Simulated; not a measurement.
# Simulated STM of Cr monolayer on Mo(110), started antiferromagnetic, part 2 of 5

Aim: Tersoff-Hamann images and vacuum spectra of Cr monolayer on Mo(110), started antiferromagnetic.

Plane-wave DFT, PBE, built-in PAW (the session's first sound run).

So far, work function, upper face (eV): step 2 (relaxation) 4.34.

## Step 3: Images and spectra

This step: plane-wave DFT, PBE, built-in PAW; Tersoff-Hamann images.

In the Tersoff-Hamann model the current follows the density of the states between the Fermi level and the bias, at the tip's place. That density is a faint tail, so the mesh is dense, empty bands are added and converged tightly, and narrow windows give the spectrum.

File input.yaml:

```yaml
crystal:
  lattice:
    - [4.4547727215, 0.0, 0.0]
    - [0.0, 3.15, 0.0]
    - [0.0, 0.0, 25.7793735128]
  atoms:
    - { symbol: Mo, position: [0.0, 0.0, 0.3297209684] }
    - { symbol: Mo, position: [0.5, 0.5, 0.3297209684] }
    - { symbol: Mo, position: [0.0, 0.5, 0.4161228494] }
    - { symbol: Mo, position: [0.5, 0.0, 0.4161228494] }
    - { symbol: Mo, position: [0.0, 0.0, 0.5032176356] }
    - { symbol: Mo, position: [0.5, 0.5, 0.503217626] }
    - { symbol: Mo, position: [0.0, 0.5, 0.5898519165] }
    - { symbol: Mo, position: [0.5, 0.0, 0.5898518994] }
    - { symbol: Cr, position: [0.0, 0.0, 0.6698934473], spin: 3.0 }
    - { symbol: Cr, position: [0.5, 0.5, 0.6698934357], spin: -3.0 }
magnetization:
  spin_polarized: true
kpoints:
  mp_grid: { grid: [14, 20, 1] }
hamiltonian:
  xc: pbe
scf:
  occupations: { method: fermi_dirac, width: 0.05 }
  convergence: { dr2_threshold: 1.0e-09 }
  n_extra_bands: 22
efield:
  axis: 3
  dipole_correction: true
  ramp_position: 0.97
  ramp_width: 0.06
output:
  band_densities:
    - { e_range: [-0.2, 0] }
    - { e_range: [-0.7, 0] }
    - { e_range: [-1.5, 0] }
    - { e_range: [0, 0.2] }
    - { e_range: [0, 0.7] }
    - { e_range: [0, 1.5] }
    - { e_range: [-2.0, -1.8] }
    - { e_range: [-1.8, -1.6] }
    - { e_range: [-1.6, -1.4] }
    - { e_range: [-1.4, -1.2] }
    - { e_range: [-1.2, -1.0] }
    - { e_range: [-1.0, -0.8] }
    - { e_range: [-0.8, -0.6] }
    - { e_range: [-0.6, -0.4] }
    - { e_range: [-0.4, -0.2] }
    - { e_range: [0.2, 0.4] }
    - { e_range: [0.4, 0.6] }
    - { e_range: [0.6, 0.8] }
    - { e_range: [0.8, 1.0] }
    - { e_range: [1.0, 1.2] }
    - { e_range: [1.2, 1.4] }
    - { e_range: [1.4, 1.6] }
    - { e_range: [1.6, 1.8] }
    - { e_range: [1.8, 2.0] }
  band_residual_tolerance: 0.0001
  dos: { projected: true, e_range: [-5, 4] }
  write_potential: true
  write_density: true
  volumetric_format: npy
```

Command:

```bash
> dft run input.yaml --threads 4 --pin off --max-ram 12288MiB --backend cpu --events-out ev --progress --plain --runs-dir out
```

Numbers of over 12 decimals in the logs are rounded to 6 here.

The log of the run:

```text
[...]
Crystal: 10 atoms, lattice volume = 361.750 Å³
Basis set: ecut = 420 eV, 7071 PW (Γ)
Bands: 92, of which v1, the nominal top of the filled ones, is band 70 counted from 1 (69 counted from 0)
Symmetry: 4 space group operations
k-points: 88 of 280
[...]
Starting moments: Σ|m| = 6 μB on 2 of 10 sites
[...]
SCF iter   1: F=—  HF=-46406.085330 eV  |F-HF|=—  |Δ(HF+E_count)|=         —  Δρ=4.40e-2 (↑4.40e-2 ↓4.40e-2)  dr2=5.90e1  dr2_m=7.99e-1  M=0.000 μB ∫|m|=4.714 μB  β_m=0.30  ethr=3.10e-3  p=-0.000 e·Å  D=-4.63e-7 V/Å  ΔV_dip=0.00 eV  dr2_dipole=1.00e0  V_vac-E_F(+/−)=6.21/6.21 eV  ⟨swp⟩=8.5  Hψ=76713  notcnv=0  defer=172
[...]
SCF iter  17: F=-46398.275404 eV  HF=-46398.275404 eV  |F-HF|=1.96e-10  |Δ(HF+E_count)|=  1.67e-10  Δρ=8.74e-8 (↑8.74e-8 ↓4.18e-8)  dr2=1.13e-10  dr2_m=7.45e-12  M=0.000 μB ∫|m|=6.903 μB  ethr=1.00e-12  p=0.023 e·Å  D=1.17e-2 V/Å  ΔV_dip=-0.30 eV  dr2_dipole=3.01e-11  V_vac-E_F(+/−)=4.32/4.62 eV  ⟨swp⟩=1.0  Hψ=40439  notcnv=0
SCF 1 converged in 17 iterations: F = -46398.275404 eV  dr2 = 1.13e-10
[...]
NSCF: frozen V_eff on 61 k-points
efield: sawtooth ramp at fractional position 0.9700 (kept from the solve that this one continues, or follows in the run), width 0.0600; the density the first Hamiltonian is built on has a dipole p = 0.023 e·Å; the dipole correction subtracts the counter field D = 1.17e-2 V/Å, which shifts the + side's vacuum level by -0.30 eV against the − side's; the planar-averaged density in the ramp window peaks in size at 5.3e-6 e/Å³
SCF converged after 17 iterations
Magnetization: 0.0000 μB (70.0000 up, 70.0000 down)
Absolute magnetization: 6.9040 μB (∫|ρ↑−ρ↓|, with the PAW one-centre terms)
[...]
Per-site moments (μB) at R_I (Å): [(0.077046, 1.125292), (-0.077046, 1.125292), (-0.023126, 1.125292), (0.023126, 1.125292), (0.096292, 1.125292), (-0.096292, 1.125292), (-0.305184, 1.070780), (0.305184, 1.070780), (2.568936, 1.070780), (-2.568934, 1.070780)]
Free energy (F): -46398.275404 eV
[...]
Internal energy: -46398.186612 eV  (E = F + TS)
E sigma→0 (E₀):  -46398.231008 eV
Entropy (-TS):   -0.088793 eV (-8.879 meV/atom)
Fermi energy:    6.030058 eV
Dipole field:    D = 0.011743 V/Å  (p = 0.023477 e·Å, saw-weighted, corrected)
Work function:   Φ+ = 4.3170 eV   Φ− = 4.6197 eV
[...]
--- Band table (eV; the first three rows and the last of 176) ---
  k-point 0 ↑: bands = [... 66 lower, 5.3459, 6.0626, 6.3616, 6.3661, 6.5961, 6.7433, 6.9743, 7.0759, ... 18 higher]
  k-point 1 ↑: bands = [... 66 lower, 5.3441, 6.0210, 6.2833, 6.3494, 6.6119, 6.8076, 6.9935, 7.0670, ... 18 higher]
  k-point 2 ↑: bands = [... 66 lower, 5.3300, 5.8883, 6.1805, 6.2981, 6.5767, 6.8488, 6.9584, 7.1095, ... 18 higher]
  k-point 87 ↓: bands = [... 66 lower, 6.3629, 6.4283, 6.5819, 7.2614, 7.4570, 7.4877, 7.4879, 7.5263, ... 18 higher]
--- Band densities, each state counted as filled ---
  window                                       electrons  max residual (eV)  cut levels
  e_range: [-0.2, 0]                 0.839286 + 0.839286             2.2e-6           0
  e_range: [-0.7, 0]                 2.807143 + 2.807143             2.5e-6           0
  e_range: [-1.5, 0]                 7.900000 + 7.900000             2.5e-6           0
  e_range: [0, 0.2]                  1.203571 + 1.203571             8.0e-6           0
  e_range: [0, 0.7]                  3.807143 + 3.807143             4.8e-5           0
  e_range: [0, 1.5]                  9.542857 + 9.542857             4.9e-5           0
  e_range: [-2, -1.8]                1.321429 + 1.321429             1.2e-6           0
  e_range: [-1.8, -1.6]              1.385714 + 1.385714             2.2e-6           0
  e_range: [-1.6, -1.4]              1.596429 + 1.596429             1.9e-6           0
  e_range: [-1.4, -1.2]              1.453571 + 1.453571             1.8e-6           0
  e_range: [-1.2, -1]                1.457143 + 1.457143             1.7e-6           0
  e_range: [-1, -0.8]                1.075000 + 1.075000             1.5e-6           0
  e_range: [-0.8, -0.6]              0.803571 + 0.803571             1.7e-6           0
  e_range: [-0.6, -0.4]              0.735714 + 0.735714             1.5e-6           0
  e_range: [-0.4, -0.2]              0.817857 + 0.817857             2.5e-6           0
  e_range: [0.2, 0.4]                1.007143 + 1.007143             1.1e-5           0
  e_range: [0.4, 0.6]                1.007143 + 1.007143             4.7e-5           0
  e_range: [0.6, 0.8]                1.250000 + 1.250000             4.8e-5           0
  e_range: [0.8, 1]                  1.214286 + 1.214286             4.9e-5           0
  e_range: [1, 1.2]                  1.517857 + 1.517857             4.9e-5           0
  e_range: [1.2, 1.4]                1.503571 + 1.503571             3.3e-5           0
  e_range: [1.4, 1.6]                1.646429 + 1.646429             3.3e-5           0
  e_range: [1.6, 1.8]                1.750000 + 1.750000             4.6e-5           0
  e_range: [1.8, 2]                  1.789286 + 1.789286             2.1e-5           0
```

Elapsed: 5 min, on 4 threads of AMD EPYC 9R14 (Zen 4), shared host; peak memory 5.4 GiB; 19 min of CPU time.

The column dr2 measures how far the density is from self-consistency, as an energy; F and HF (Harris–Foulkes) agree once it is small.

This step gave:

| Property | Result |
| --- | --- |
| energy at zero smearing | -46398.2310 eV |
| work function, upper face | 4.317 eV |
| work function, lower face | 4.620 eV |
| dipole along the normal | 0.02348 e·Å |
| decay constant at -0.2 V | 1.109 Å⁻¹ |
| decay constant at -0.7 V | 1.132 Å⁻¹ |
| decay constant at -1.5 V | 1.157 Å⁻¹ |
| decay constant at +0.2 V | 1.064 Å⁻¹ |
| decay constant at +0.7 V | 1.049 Å⁻¹ |
| decay constant at +1.5 V | 0.9893 Å⁻¹ |
| step between the vacuum levels | -0.3027 eV |

Tip height over the top atom over a1 and a2. Constant current at the density 5.025e-04 e/Å^3, sample bias +0.2 V.

Ten even steps from '_' (2.971 Å) to '@' (3.021 Å):
```
@@@@@@@@@@%%##**++==--::..__________..::--==++**##%%@@@@@@@@
@@@@@@@@%%%%##**++++----....______....----++++**##%%%%@@@@@@
%%%%%%%%%%####**++++==--::::......::::--==++++**####%%%%%%%%
############****++++====----::::::----====++++****##########
******************++++++==============++++++****************
++++++++++++********++++++++++++++++++++++********++++++++++
========++++++**********************************++++++======
::::----====++++****######################****++++====----::
....::::--==++++**####%%%%%%%%%%%%%%%%%%####**++++==--::::..
____....----++++**##%%%%@@@@@@@@@@@@@@%%%%##**++++----....__
______..::--==++**##%%@@@@@@@@@@@@@@@@@@%%##**++==--::..____
______..::--==++**##%%@@@@@@@@@@@@@@@@@@%%##**++==--::..____
______..::--==++**##%%@@@@@@@@@@@@@@@@@@%%##**++==--::..____
____....----++++**##%%%%@@@@@@@@@@@@@@%%%%##**++++----....__
....::::--==++++**####%%%%%%%%%%%%%%%%%%####**++++==--::::..
::::----====++++****######################****++++====----::
========++++++**********************************++++++======
++++++++++++********++++++++++++++++++++++********++++++++++
******************++++++==============++++++****************
############****++++====----::::::----====++++****##########
%%%%%%%%%%####**++++==--::::......::::--==++++**####%%%%%%%%
@@@@@@@@%%%%##**++++----....______....----++++**##%%%%@@@@@@
@@@@@@@@@@%%##**++==--::..__________..::--==++**##%%@@@@@@@@
@@@@@@@@@@%%##**++==--::..__________..::--==++**##%%@@@@@@@@
```
Columns: a1 from 0 to 0.967; rows upwards: a2 from 0 to 0.958.

Tip height over the top atom over a1 and a2. Constant current at the density 7.138e-06 e/Å^3, sample bias +0.2 V, tip polarisation 0.4 along the up spin.

Ten even steps from '0' (4.962 Å) to '9' (5.035 Å):
```
999987765432211111223456778999
999987765432211111223456778999
999987665432111111123456678999
999887665432111011123456678899
999887654432110001123445678899
998877654332110001123345677889
998877654322100000122345677889
888876654321100000112345667888
888776654321100000112345667788
888776554321100000112345567788
888776554321000000012345567788
888776544321000000012344567788
888776554321000000012345567788
888776554321100000112345567788
888776654321100000112345667788
888876654321100000112345667888
998877654322100000122345677889
998877654332110001123345677889
999887654432110001123445678899
999887665432111011123456678899
999987665432111111123456678999
999987765432211111223456778999
999987765432211111223456778999
999988765432211111223456788999
```
Columns: a1 from 0 to 0.967; rows upwards: a2 from 0 to 0.958.

Tip height over the top atom over a1 and a2. Constant current at the density 3.180e-06 e/Å^3, sample bias -0.2 V, tip polarisation 0.4 along the up spin.

Ten even steps from '_' (4.94 Å) to '@' (5.05 Å):
```
@@@@@@@@%%%%##**++==--::::..........::::--==++**##%%%%@@@@@@
@@@@@@@@%%####**++==--::::..........::::--==++**####%%@@@@@@
@@@@@@@@%%####**++==--::......__......::--==++**####%%@@@@@@
@@@@@@@@%%####**++==--::....______....::--==++**####%%@@@@@@
@@@@@@%%%%##****++==--::....______....::--==++****##%%%%@@@@
@@@@@@%%%%##**++++==--::....______....::--==++++**##%%%%@@@@
@@@@@@%%%%##**++==--::::..__________..::::--==++**##%%%%@@@@
@@@@%%%%####**++==--::::..__________..::::--==++**####%%%%@@
@@@@%%%%####**++==--::....__________....::--==++**####%%%%@@
@@@@%%%%####**++==--::....__________....::--==++**####%%%%@@
@@%%%%%%####**++==--::....__________....::--==++**####%%%%%%
@@%%%%%%####**++==--::..______________..::--==++**####%%%%%%
@@%%%%%%####**++==--::....__________....::--==++**####%%%%%%
@@@@%%%%####**++==--::....__________....::--==++**####%%%%@@
@@@@%%%%####**++==--::....__________....::--==++**####%%%%@@
@@@@%%%%####**++==--::::..__________..::::--==++**####%%%%@@
@@@@@@%%%%##**++==--::::..__________..::::--==++**##%%%%@@@@
@@@@@@%%%%##**++++==--::....______....::--==++++**##%%%%@@@@
@@@@@@%%%%##****++==--::....______....::--==++****##%%%%@@@@
@@@@@@@@%%####**++==--::....______....::--==++**####%%@@@@@@
@@@@@@@@%%####**++==--::......__......::--==++**####%%@@@@@@
@@@@@@@@%%####**++==--::::..........::::--==++**####%%@@@@@@
@@@@@@@@%%%%##**++==--::::..........::::--==++**##%%%%@@@@@@
@@@@@@@@%%%%##**++==--::::..........::::--==++**##%%%%@@@@@@
```
Columns: a1 from 0 to 0.967; rows upwards: a2 from 0 to 0.958.

Tip height over the top atom over a1 and a2. Constant current at the density 9.909e-06 e/Å^3, sample bias -1.5 V, tip polarisation 0.4 along the up spin.

Ten even steps from '0' (4.970 Å) to '9' (5.022 Å):
```
999988765543322222334556788999
999988765543322222334556788999
999988765543222222234556788999
999988765443221112234456788999
999988765433211111233456788999
999987765432211111223456778999
999987765432111011123456778999
999987765432110001123456778999
999987655432100000123455678999
999987655432100000123455678999
999987655322100000122355678999
999987654321100000112345678999
999987655322100000122355678999
999987655432100000123455678999
999987655432100000123455678999
999987765432110001123456778999
999987765432111011123456778999
999987765432211111223456778999
999988765433211111233456788999
999988765443221112234456788999
999988765543222222234556788999
999988765543322222334556788999
999988765543322222334556788999
999988765543322222334556788999
```
Columns: a1 from 0 to 0.967; rows upwards: a2 from 0 to 0.958.

Density over a1 and a2. Constant height 5 Å over the top atom, sample bias -0.2 V, tip polarisation 0.4 along the up spin.

Ten even steps from '0' (2.80 × 1e-6 e/Å³) to '9' (3.56 × 1e-6 e/Å³):
```
999987665432111011123456678999
999987655432111011123455678999
999987654432110001123445678999
999887654332110001123345678899
999887654322110001122345678899
999887654322100000122345678899
998877654321100000112345677889
998877654321100000112345677889
988876654321100000112345667888
888876554321000000012345567888
888876544321000000012344567888
888876544321000000012344567888
888876544321000000012344567888
888876554321000000012345567888
988876654321100000112345667888
998877654321100000112345677889
998877654321100000112345677889
999887654322100000122345678899
999887654322110001122345678899
999887654332110001123345678899
999987654432110001123445678999
999987655432111011123455678999
999987665432111011123456678999
999987665432111011123456678999
```
Columns: a1 from 0 to 0.967; rows upwards: a2 from 0 to 0.958.

The local density of states 4 A over the top atom by energy, zero at the Fermi level; values in e/(Å³ eV):

```tsv
energy (eV)	mean over the cell	over the first top atom	over the second top atom	over Cr (atom 9)	over Mo (atom 7)
-1.90	8.4e-6	7.9e-6	7.9e-6	7.9e-6	8.7e-6
-1.70	1.0e-5	1.0e-5	1.0e-5	1.0e-5	1.1e-5
-1.50	2.1e-5	2.0e-5	2.0e-5	2.0e-5	2.2e-5
-1.30	2.9e-5	2.7e-5	2.7e-5	2.7e-5	3.1e-5
-1.10	5.5e-5	5.4e-5	5.4e-5	5.4e-5	5.7e-5
-0.90	5.8e-5	5.6e-5	5.6e-5	5.6e-5	6.0e-5
-0.70	4.9e-5	4.8e-5	4.8e-5	4.8e-5	5.0e-5
-0.50	6.2e-5	6.1e-5	6.1e-5	6.1e-5	6.3e-5
-0.30	1.0e-4	9.9e-5	9.9e-5	9.9e-5	1.0e-4
-0.10	1.5e-4	1.5e-4	1.5e-4	1.5e-4	1.5e-4
0.10	3.1e-4	3.2e-4	3.2e-4	3.2e-4	3.1e-4
0.30	2.4e-4	2.4e-4	2.4e-4	2.4e-4	2.3e-4
0.50	7.6e-5	7.8e-5	7.8e-5	7.8e-5	7.4e-5
0.70	1.1e-4	1.0e-4	1.0e-4	1.0e-4	1.1e-4
0.90	9.8e-5	9.6e-5	9.6e-5	9.6e-5	9.9e-5
1.10	1.1e-4	1.1e-4	1.1e-4	1.1e-4	1.2e-4
1.30	1.5e-4	1.5e-4	1.5e-4	1.5e-4	1.5e-4
1.50	2.1e-4	2.1e-4	2.1e-4	2.1e-4	2.0e-4
1.70	3.0e-4	3.1e-4	3.1e-4	3.1e-4	3.0e-4
1.90	4.0e-4	4.1e-4	4.1e-4	4.1e-4	3.9e-4
```

The spin polarisation of the vacuum states at 4 A by energy, zero at the Fermi level:

```tsv
energy (eV)	mean over the cell	over the first top atom	over the second top atom	over Cr (atom 9)	over Mo (atom 7)
-1.90	1.5e-6	-0.272	0.272	-0.272	-0.230
-1.70	1.5e-6	0.0854	-0.0854	0.0854	0.0948
-1.50	1.4e-6	0.0625	-0.0625	0.0625	0.187
-1.30	-3.0e-7	-0.0474	0.0474	-0.0474	0.220
-1.10	1.3e-6	0.143	-0.143	0.143	0.185
-0.90	-6.9e-7	-0.0712	0.0712	-0.0712	-0.108
-0.70	2.7e-7	-0.0764	0.0764	-0.0764	-0.119
-0.50	1.2e-6	0.0503	-0.0503	0.0503	-0.0460
-0.30	1.1e-6	0.332	-0.332	0.332	0.219
-0.10	1.1e-6	0.401	-0.401	0.401	0.284
0.10	-1.5e-7	0.309	-0.309	0.309	0.202
0.30	-7.5e-8	0.288	-0.288	0.288	0.212
0.50	1.5e-7	0.429	-0.429	0.429	0.324
0.70	2.3e-7	0.224	-0.224	0.224	0.146
0.90	7.5e-7	0.135	-0.135	0.135	0.0381
1.10	6.7e-7	0.0552	-0.0552	0.0552	-0.0260
1.30	9.6e-8	0.125	-0.125	0.125	-0.106
1.50	-2.2e-7	-0.117	0.117	-0.117	-0.202
1.70	-2.8e-7	-0.233	0.233	-0.233	-0.248
1.90	1.7e-7	-0.323	0.323	-0.323	-0.277
```

States from -1.5 to 0 eV. Table of planar mean of the window's density by height over the top atom:

```tsv
height over the top atom (Å)	planar mean of the window's density (e/Å³)
1.50	0.0248
1.75	0.0152
2.00	0.00903
2.25	0.00530
2.50	0.00307
2.75	0.00177
3.00	0.00101
3.25	5.8e-4
3.50	3.3e-4
3.75	1.8e-4
4.00	1.0e-4
4.25	5.8e-5
4.50	3.2e-5
4.75	1.8e-5
5.00	9.9e-6
5.25	5.5e-6
5.50	3.0e-6
5.75	1.7e-6
6.00	9.2e-7
6.25	5.1e-7
6.50	2.8e-7
6.75	1.5e-7
7.00	8.5e-8
```

Projected DOS per atom over height of the atomic layer and energy from the Fermi level. Layers: Mo2 Mo2 Mo2 Mo2 Cr2 from below.

Ten even steps from '0' (0.18 states/eV) to '9' (2.89 states/eV), each cell a mean:
```
33343
45667
65457
55446
44436
44334
42323
42124
31113
30113
31126
52239
53435
33445
43344
65453
35540
13341
45351
25451
03420
03420
```
Columns: height of the atomic layer (Å) from 8.5 to 17.3; rows upwards: energy from the Fermi level (eV) from -4.97 to 2.8.

Spin density in the ca plane at fractional y = 0.000, with atoms of Mo and Cr within 0.2 Å of it.

Ten even steps from '0' (0.0 e/Å³) to '9' (3.3 e/Å³), each cell a mean:
```
00000000000000000000000157300000000000000000
00000000000000000000000011100000000000000000
00000000000000000000000000000000000000000000
00000000000000000000000000000000000000000000
00000000000000000000000000000000000000000000
00000000000000000000000000000000000000000000
00000000000000000000000000000000000000000000
00000000000000000000000000000000000000000000
00000000000000000000000000000000000000000000
00000000000000000000000000000000000000000000
00000000000000000000000133200000000000000000
00000000000000000000000279400000000000000000
```
Columns run along c (16.0 Å, from fractional 0.32 to 0.94 of the cell), rows up along a (4.5 Å). Atoms in or near the plane, at fractional coordinates: Mo at (0.33, 0.00), Mo at (0.42, 0.50), Mo at (0.50, 0.00), Mo at (0.59, 0.50), Cr at (0.67, 0.00).

(Continued in part 3 of 5.)

[Logs are printed without paths, hosts, clocks, repeated set-up lines and the standing remarks that a program may print on its own settings, such as how far it seeks lower states.]

[Hosts, paths, dates, database ids (printed as entryN), source tags and the programs' standing remarks are cut or masked in the printed files.]
